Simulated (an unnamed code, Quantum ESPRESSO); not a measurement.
# Work function of Al(111), 5 layers, one monolayer of Pt on top sites, part 2 of 7

Aim: the work function of each face of Al(111), 5 layers, one monolayer of Pt on top sites, and how it moves with functional, pseudopotentials and boundary condition.

Quantum ESPRESSO 7.5; plane-wave DFT, PBE, GBRV ultrasoft pseudopotentials; geometry and cross-check by the unnamed code with PAW datasets.

So far. Step 2 (Relaxation with the unnamed code): The relaxation lowers the energy by 21 meV an atom. Held were the atoms numbered 1, 2 and 3; the forces quoted are those on the free ones.

### 3. Self-consistent run

The two faces differ, so the slab has a dipole. tefield with eamp = 0 and dipfield cancel the false field of the periodic images; the ramp (emaxpos, eopreg) must lie in the vacuum. pw.x drops all symmetry for this, which costs k-points.

Level of this step: plane-wave DFT, PBE, GBRV ultrasoft pseudopotentials (Quantum ESPRESSO 7.5).

Input file scf.in:

```
&control
  prefix = 'scf'
  outdir = './out'
  pseudo_dir = './pseudo'
  calculation = 'scf'
  tprnfor = .true.
  tefield = .true.
  dipfield = .true.
/
&system
  ibrav = 0
  nat = 6
  ntyp = 2
  ecutwfc = 40
  ecutrho = 200
  occupations = 'smearing'
  smearing = 'mv'
  degauss = 0.02
  edir = 3
  emaxpos = 0.97
  eopreg = 0.04
  eamp = 0.0
/
&electrons
  conv_thr = 1e-07
  mixing_beta = 0.4
  electron_maxstep = 120
  mixing_mode = 'local-TF'
/
ATOMIC_SPECIES
  Al  26.9815  al_pbe_v1.uspp.F.UPF
  Pt  195.0840  pt_pbe_v1.4.uspp.F.UPF
CELL_PARAMETERS angstrom
  2.86378246382125 0.00000000000000 0.00000000000000
  1.43189123191063 2.48010836458159 0.00000000000000
  0.00000000000000 0.00000000000000 28.35307436090000
ATOMIC_POSITIONS crystal
  Al  0.666666666667 0.666666666667 0.292737214100
  Al  0.000000000000 0.000000000000 0.375206880700
  Al  0.333333333333 0.333333333333 0.457676547400
  Al  0.666666666667 0.666666666667 0.539800389991
  Al  0.000000000000 -0.000000000000 0.620844972480
  Pt  0.000000000000 -0.000000000000 0.704472716856
K_POINTS automatic
  12 12 1 0 0 0
```

Command:

```
> OMP_NUM_THREADS=1 mpirun -n 4 pw.x -nk 4 -in scf.in > scf.out
```

What it wrote:

```text
Program PWSCF v.7.5 starts
[citation notice left out]

     Parallel version (MPI & OpenMP), running on       4 processor cores
     Number of MPI processes:                 4
     Threads/MPI process:                     1

     MPI processes distributed on     1 nodes
[...]
Current dimensions of program PWSCF are:
     Max number of different atomic species (ntypx) = 10
     Max number of k-points (npk) =  40000
     Max angular momentum in pseudopotentials (lmaxx) =  4
     Presently no symmetry can be used with electric field

     K-points division:     npool     =       4
     Subspace diagonalization in iterative solution of the eigenvalue problem:
     a serial algorithm will be used

     G-vector sticks info
     --------------------
     sticks:   dense  smooth     PW     G-vecs:    dense   smooth      PW
     Sum         409     313    109                64777    46307    9271

     Using Slab Decomposition

     bravais-lattice index     =            0
     lattice parameter (alat)  =       5.4118  a.u.
     unit-cell volume          =    1358.9624 (a.u.)^3
     number of atoms/cell      =            6
     number of atomic types    =            2
     number of electrons       =        31.00
     number of Kohn-Sham states=           20
     kinetic-energy cutoff     =      40.0000  Ry
     charge density cutoff     =     200.0000  Ry
     scf convergence threshold =      1.0E-07
     mixing beta               =       0.4000
     number of iterations used =            8  local-TF  mixing
     Exchange-correlation=  SLA  PW   PBX  PBC
                           (   1   4   3   4   0   0   0)

     celldm(1)=   5.411765  celldm(2)=   0.000000  celldm(3)=   0.000000
     celldm(4)=   0.000000  celldm(5)=   0.000000  celldm(6)=   0.000000

     crystal axes: (cart. coord. in units of alat)
               a(1) = (   1.000000   0.000000   0.000000 )
               a(2) = (   0.500000   0.866025   0.000000 )
               a(3) = (   0.000000   0.000000   9.900568 )

     reciprocal axes: (cart. coord. in units 2 pi/alat)
               b(1) = (  1.000000 -0.577350  0.000000 )
               b(2) = (  0.000000  1.154701  0.000000 )
               b(3) = (  0.000000  0.000000  0.101004 )

     PseudoPot. # 1 for Al read from file:
     ./pseudo/al_pbe_v1.uspp.F.UPF
     Pseudo is Ultrasoft + core correction, Zval =  3.0
     Generated by new atomic code, or converted to UPF format
     Using radial grid of  893 points,  3 beta functions with:
                l(1) =   0
                l(2) =   1
                l(3) =   2
     Q(r) pseudized with  8 coefficients,  rinner =    0.900   0.900   0.900
                                                       0.900   0.900

     PseudoPot. # 2 for Pt read from file:
     ./pseudo/pt_pbe_v1.4.uspp.F.UPF
     Pseudo is Ultrasoft + core correction, Zval = 16.0
     Generated by new atomic code, or converted to UPF format
     Using radial grid of  985 points,  6 beta functions with:
                l(1) =   0
                l(2) =   0
                l(3) =   1
                l(4) =   1
                l(5) =   2
                l(6) =   2
     Q(r) pseudized with  8 coefficients,  rinner =    1.300   1.300   1.300
                                                       1.300   1.300

     atomic species   valence    mass     pseudopotential
     Al                3.00    26.98150     Al( 1.00)
     Pt               16.00   195.08400     Pt( 1.00)

     No symmetry found

   Cartesian axes

     site n.     atom                  positions (alat units)
         1        Al     tau(   1) = (   1.0000000   0.5773503   2.8982648  )
         2        Al     tau(   2) = (   0.0000000   0.0000000   3.7147614  )
         3        Al     tau(   3) = (   0.5000000   0.2886751   4.5312580  )
         4        Al     tau(   4) = (   1.0000000   0.5773503   5.3443307  )
         5        Al     tau(   5) = (   0.0000000   0.0000000   6.1467182  )
         6        Pt     tau(   6) = (   0.0000000   0.0000000   6.9746804  )

     number of k points=    74  Marzari-Vanderbilt smearing, width (Ry)=  0.0200
                       cart. coord. in units 2pi/alat
        k(    1) = (   0.0000000   0.0000000   0.0000000), wk =   0.0138889
        k(    2) = (   0.0000000   0.0962250   0.0000000), wk =   0.0277778
        k(    3) = (   0.0000000   0.1924501   0.0000000), wk =   0.0277778
        k(    4) = (   0.0000000   0.2886751   0.0000000), wk =   0.0277778
        k(    5) = (   0.0000000   0.3849002   0.0000000), wk =   0.0277778
        k(    6) = (   0.0000000   0.4811252   0.0000000), wk =   0.0277778
        k(    7) = (   0.0000000  -0.5773503   0.0000000), wk =   0.0138889
        k(    8) = (   0.0833333  -0.0481125   0.0000000), wk =   0.0277778
        k(    9) = (   0.0833333   0.0481125   0.0000000), wk =   0.0277778
        k(   10) = (   0.0833333   0.1443376   0.0000000), wk =   0.0277778
[...]
k(   74) = (  -0.5000000  -0.2886751   0.0000000), wk =   0.0138889

     Dense  grid:    64777 G-vectors     FFT dimensions: (  25,  25, 243)

     Smooth grid:    46307 G-vectors     FFT dimensions: (  24,  24, 216)

     Initial potential from superposition of free atoms

     starting charge      30.4877, renormalised to      31.0000

     negative rho (up, down):  1.840E-01 0.000E+00

     Adding external electric field

     Computed dipole along edir(3) :
        Dipole                3.1729 Ry au,          8.0647 Debye
        Dipole field          0.0293 Ry au,

        Potential amp.       -3.0183 Ry
        Total length         51.4364 bohr

     Starting wfcs are   32 randomized atomic wfcs

     Self-consistent Calculation

     iteration #  1     ecut=    40.00 Ry     beta= 0.40
     Davidson diagonalization with overlap
     ethr =  1.00E-02,  avg # of iterations = 10.6

     negative rho (up, down):  5.150E-01 0.000E+00

     Adding external electric field

     Computed dipole along edir(3) :
        Dipole              -11.5931 Ry au,        -29.4667 Debye
        Dipole field         -0.1072 Ry au,

        Potential amp.       11.0281 Ry
        Total length         51.4364 bohr

     total energy              =    -185.14772635 Ry
     estimated scf accuracy    <     991.41993117 Ry

[...]
negative rho (up, down):  1.929E-01 0.000E+00

[...]
Dipole                4.6610 Ry au,         11.8470 Debye
[...]
total energy              =    -196.03918122 Ry
     estimated scf accuracy    <    1638.46873826 Ry

[... 36 further iterations ...]
     iteration # 49     ecut=    40.00 Ry     beta= 0.40
[...]
negative rho (up, down):  1.778E-01 0.000E+00

[...]
Dipole               -0.0780 Ry au,         -0.1983 Debye
[...]
total energy              =    -244.20120007 Ry
     estimated scf accuracy    <       0.00294593 Ry

     iteration # 50     ecut=    40.00 Ry     beta= 0.40
[...]
negative rho (up, down):  1.724E-01 0.000E+00

[...]
Dipole               -0.0685 Ry au,         -0.1741 Debye
[...]
total energy              =    -244.20118321 Ry
     estimated scf accuracy    <       0.00022748 Ry

     iteration # 51     ecut=    40.00 Ry     beta= 0.40
[...]
negative rho (up, down):  1.720E-01 0.000E+00

[...]
Dipole               -0.0694 Ry au,         -0.1764 Debye
[...]
total energy              =    -244.20118670 Ry
     estimated scf accuracy    <       0.00018662 Ry

     iteration # 52     ecut=    40.00 Ry     beta= 0.40
[...]
negative rho (up, down):  1.720E-01 0.000E+00

[...]
Dipole               -0.0707 Ry au,         -0.1797 Debye
[...]
total energy              =    -244.20119008 Ry
     estimated scf accuracy    <       0.00002083 Ry

     iteration # 53     ecut=    40.00 Ry     beta= 0.40
[...]
negative rho (up, down):  1.719E-01 0.000E+00

[...]
Dipole               -0.0703 Ry au,         -0.1786 Debye
[...]
total energy              =    -244.20118917 Ry
     estimated scf accuracy    <       0.00000628 Ry

     iteration # 54     ecut=    40.00 Ry     beta= 0.40
[...]
negative rho (up, down):  1.718E-01 0.000E+00

[...]
Dipole               -0.0703 Ry au,         -0.1787 Debye
[...]
total energy              =    -244.20118951 Ry
     estimated scf accuracy    <       0.00000111 Ry

     iteration # 55     ecut=    40.00 Ry     beta= 0.40
[...]
negative rho (up, down):  1.719E-01 0.000E+00

[...]
Dipole               -0.0702 Ry au,         -0.1784 Debye
[...]
total energy              =    -244.20118984 Ry
     estimated scf accuracy    <       0.00000015 Ry

     iteration # 56     ecut=    40.00 Ry     beta= 0.40
[...]
negative rho (up, down):  1.719E-01 0.000E+00

[...]
Dipole               -0.0703 Ry au,         -0.1787 Debye
[...]
total energy              =    -244.20118998 Ry
     estimated scf accuracy    <       0.00000011 Ry

     iteration # 57     ecut=    40.00 Ry     beta= 0.40
[...]
negative rho (up, down):  1.719E-01 0.000E+00

[...]
Dipole               -0.0704 Ry au,         -0.1789 Debye
[...]
total energy              =    -244.20118997 Ry
     estimated scf accuracy    <       0.00000020 Ry

     iteration # 58     ecut=    40.00 Ry     beta= 0.40
[...]
negative rho (up, down):  1.719E-01 0.000E+00

[...]
Dipole               -0.0699 Ry au,         -0.1778 Debye
[...]
End of self-consistent calculation

          k = 0.0000 0.0000 0.0000 (  5891 PWs)   bands (ev):

   -49.6127 -49.5457 -49.5457  -8.3214  -7.6959  -6.6609  -5.3397  -4.0812
    -2.9116  -1.4585  -0.0973  -0.0973   0.4014   1.6105   1.6105   2.0311
     3.9237   5.7772   6.5098   7.4154

          k = 0.0000 0.0962 0.0000 (  5911 PWs)   bands (ev):

   -49.6107 -49.5625 -49.5499  -8.1545  -7.5296  -6.4947  -5.1666  -3.8788
    -2.7438  -1.3311  -0.2057   0.0607   0.4785   1.2287   1.5699   2.4004
     4.1600   5.9431   6.6699   7.5809

          k = 0.0000 0.1925 0.0000 (  5863 PWs)   bands (ev):

   -49.6080 -49.6051 -49.5613  -7.6549  -7.0324  -5.9998  -4.6611  -3.3052
    -2.2727  -0.9613  -0.4191   0.3576   0.5141   1.1109   1.4610   2.9701
     4.7539   6.3831   7.1150   7.7447

          k = 0.0000 0.2887 0.0000 (  5837 PWs)   bands (ev):

   -49.6698 -49.5976 -49.5768  -6.8261  -6.2094  -5.1870  -3.8583  -2.5084
    -1.7583  -0.3578  -0.3240  -0.0943   1.1878   1.3238   1.6695   3.6575
     4.7189   5.3906   5.7751   6.4964

          k = 0.0000 0.3849 0.0000 (  5798 PWs)   bands (ev):

   -49.7311 -49.5922 -49.5901  -5.6745  -5.0708  -4.0790  -2.8403  -2.0835
    -1.2108  -0.5783   0.3689   0.8438   1.1714   1.9563   1.9763   2.5671
     3.0469   3.8864   4.8524   5.3267

          k = 0.0000 0.4811 0.0000 (  5750 PWs)   bands (ev):

   -49.7756 -49.6035 -49.5846  -4.2119  -3.6437  -2.7824  -2.2930  -1.5799
    -0.9836  -0.3809  -0.1138   0.3273   1.0712   1.2973   1.9238   2.5338
     2.6303   3.1864   4.1206   4.9720

[...]
the Fermi energy is     2.5646 ev

!    total energy              =    -244.20118998 Ry
     estimated scf accuracy    <          6.6E-09 Ry
     smearing contrib. (-TS)   =      -0.00010886 Ry
     internal energy E=F+TS    =    -244.20108112 Ry

     The total energy is F=E-TS. E is the sum of the following terms:
     one-electron contribution =   -1307.59771164 Ry
     hartree contribution      =     661.40842837 Ry
     xc contribution           =     -78.17379147 Ry
     ewald contribution        =     480.16194839 Ry
     electric field correction =       0.00004524 Ry

     convergence has been achieved in  58 iterations

     negative rho (up, down):  1.719E-01 0.000E+00

     Forces acting on atoms (cartesian axes, Ry/au):

     atom    1 type  1   force =    -0.00000002   -0.00000007   -0.00068725
     atom    2 type  1   force =    -0.00000003   -0.00000004    0.00338303
     atom    3 type  1   force =     0.00000000   -0.00000009   -0.00246978
     atom    4 type  1   force =    -0.00000005   -0.00000006   -0.00024147
     atom    5 type  1   force =    -0.00000001   -0.00000008   -0.00093064
     atom    6 type  2   force =     0.00000009    0.00000033    0.00094612

     Total force =     0.004454     Total SCF correction =     0.000431

[...]
=------------------------------------------------------------------------------=
   JOB DONE.
=------------------------------------------------------------------------------=
[key lines of the parts left out:]
Dipole field         -0.0006 Ry au,
```

This step gave:

```
free energy             : -3322.5265 eV
Fermi energy            : 2.565 eV
dipole along the normal : -0.03702 e·Å
```

Routines nest. By routine:

```tsv
routine	calls
PWSCF	1
electrons	1
c_bands	58
cegterg	1102
h_psi	4628
fftw	141910
vloc_psi	4628
sum_band	58
mix_rho	58
calbec	5806
ffts	5648
h_psi:calbec	4628
add_vuspsi	4628
s_psi	4628
```

The run needed 58 iterations to bring the estimated error under 1e-07 Ry; the largest force on any atom, held or free, is 0.09 eV/Å.

### 4. Electrostatic potential

plot_num = 11 writes the bare and Hartree potential. It leaves out exchange and correlation, which fade slowly, so it flattens close to the surface.

Input file pot.in:

```
&inputpp
  prefix = 'scf'
  outdir = './out'
  filplot = 'pot.dat'
  plot_num = 11
/
```

Command:

```
> OMP_NUM_THREADS=1 mpirun -n 4 pp.x -in pot.in > pot.out
```

What it wrote:

```text
[banner, memory and clock lines left out]
Program POST-PROC v.7.5 starts

          URL

     ./out/scf.save/

     IMPORTANT: XC functional enforced from input :
     Exchange-correlation= PBE
                           (   1   4   3   4   0   0   0)
     Any further DFT definition will be discarded
     Please, verify this is what you really want

     negative rho (up, down):  1.719E-01 0.000E+00

     Adding external electric field

     Computed dipole along edir(3) :
        Dipole               -0.0699 Ry au,         -0.1778 Debye
        Dipole field         -0.0006 Ry au,

        Potential amp.        0.0665 Ry
        Total length         51.4364 bohr

     Calling punch_plot, plot_num =  11

     Adding external electric field

     Computed dipole along edir(3) :
        Dipole               -0.0699 Ry au,         -0.1778 Debye
        Dipole field         -0.0006 Ry au,

        Potential amp.        0.0665 Ry
        Total length         51.4364 bohr

     Writing data to file  pot.dat
     Message from routine chdens:
     namelist plot not found or invalid, exiting
```

Numbers from this step:

* work function of the upper face: 5.017 eV
* slope of the potential above: 1.21e-4 eV/Å
* upper vacuum line continued to the top atoms, over the Fermi level: 5.017 eV
* work function of the lower face: 4.074 eV
* slope of the potential below: -1.93e-4 eV/Å
* lower vacuum line continued to the bottom atoms, over the Fermi level: 4.073 eV

The potential energy, planar mean oscillates, so the rows of the table below give means over windows of 2.33 Å about each position, cut where the curve ends. Its maxima inside the range that stand out by 2 % of the span (Å: eV): 9.5: -0.437, 11.8: -0.396, 14.1: -0.491, 16.5: -0.641, 18.8: 0.969, 27.3: 5.02. Its minima: 8.3: -14.1, 10.6: -14.2, 13.0: -14.2, 15.3: -14.1, 17.6: -14.3, 20.0: -23.1.

Electrostatic potential energy of an electron, with the sawtooth; zero at the Fermi level. Table of potential energy, planar mean by z; means over each step:

z (Å), potential energy, planar mean (eV) and a bar from the least value:
```
     1.17        4.1 ############################
     3.50        4.1 ############################
     5.83        3.7 ###########################
     8.16       -6.4 ########
    10.48       -6.7 #######
    12.82       -6.7 #######
    15.14       -6.7 #######
    17.48       -6.7 #######
    19.80      -10.3 
    22.13        4.4 #############################
    24.46        5.0 ##############################
    26.80        5.0 ##############################
```

Electrostatic potential energy in the ca plane at fractional y = 0.000, with atoms of Al and Pt within 0.2 Å of it. With pseudopotentials it is smooth inside the atoms' cores, unlike the true potential.

Ten even steps from '0' (-64 eV) to '9' (5 eV), each cell a mean:
```
14799999999999998521368610017999999999999999
57899888999988998755689851258999999999999999
88998878899878899888899987789999999999999999
99998777898877889999999999999999999999999999
89998777898877899988899998899999999999999999
67899888999888899876789864479999999999999999
35899999999999998632478720037999999999999999
04799999999999998510268500016999999999999999
```
Columns run along c (16.0 Å, from fractional 0.38 to 0.94 of the cell; values clipped at the 3rd and 97th percentile), rows up along a (2.9 Å). Atoms in or near the plane, at fractional coordinates: Al at (0.62, 0.00), Pt at (0.70, 0.00).

The vacuum is flat to 0.2 meV/Å, so its level is well defined. Inside the slab the curve depends on the local part of the pseudopotentials; only the vacuum level has a meaning of its own.

### 5. Planar and running averages

average.x takes the planar mean and smooths it over a window of one repeat.

Input file avg.in:

```
1
pot.dat
1.0
485
3
4.4186872413
```

Command:

```
> OMP_NUM_THREADS=1 average.x < avg.in > avg.out
```

What it wrote:

```text
[banner, memory and clock lines left out]
Program AVERAGE v.7.5 starts

          URL

     Reading header from file  pot.dat
     Reading data from file  pot.dat
     Output written to file avg.dat

[...]
```

Numbers from this step:

* average.x's running mean inside the slab, on the run's own zero: -4.137 eV
* mean potential by an exact Fourier window inside the slab, on the run's own zero: -4.138 eV

The potential energy (planar mean) oscillates, so the rows of the table below give means over windows of 2.34 Å about each position, cut where the curve ends. Its maxima inside the range that stand out by 2 % of the span (Å: eV): 9.5: -0.482, 11.8: -0.438, 14.1: -0.526, 16.4: -0.658, 18.8: 0.947, 27.2: 5.02. Its minima: 8.3: -14.1, 10.6: -14.2, 13.0: -14.2, 15.3: -14.1, 17.6: -14.3, 20.0: -23.1.

Electrostatic potential energy of an electron, with the sawtooth; zero at the Fermi level; window 2.3383 Å. Table of potential energy by z; means over each step:

```tsv
z (Å)	planar mean (eV)	running mean (eV)
1.17	4.09	4.15
3.51	4.07	4.07
5.85	3.71	3.12
8.19	-6.42	-5.54
10.53	-6.69	-6.70
12.87	-6.71	-6.72
15.21	-6.72	-6.78
17.55	-6.59	-6.74
19.89	-10.2	-9.00
22.23	4.54	3.32
24.57	5.02	5.01
26.91	4.96	4.89
```

Where the running mean is not flat inside, average.x's window, rounded to the grid, doesn't match the spacings there.

(Continued in part 3 of 7.)

[Logs are printed without paths, hosts, clocks, repeated set-up lines and the standing remarks that a program may print on its own settings, such as how far it seeks lower states.]

[Hosts, paths, dates, database ids (printed as entryN), source tags and the programs' standing remarks are cut or masked in the printed files.]

[Maps of the electrostatic potential energy from the unnamed code leave out the sawtooth potential of an applied field or a dipole correction, so their vacuum need not be flat; planar profiles and work functions include it.]
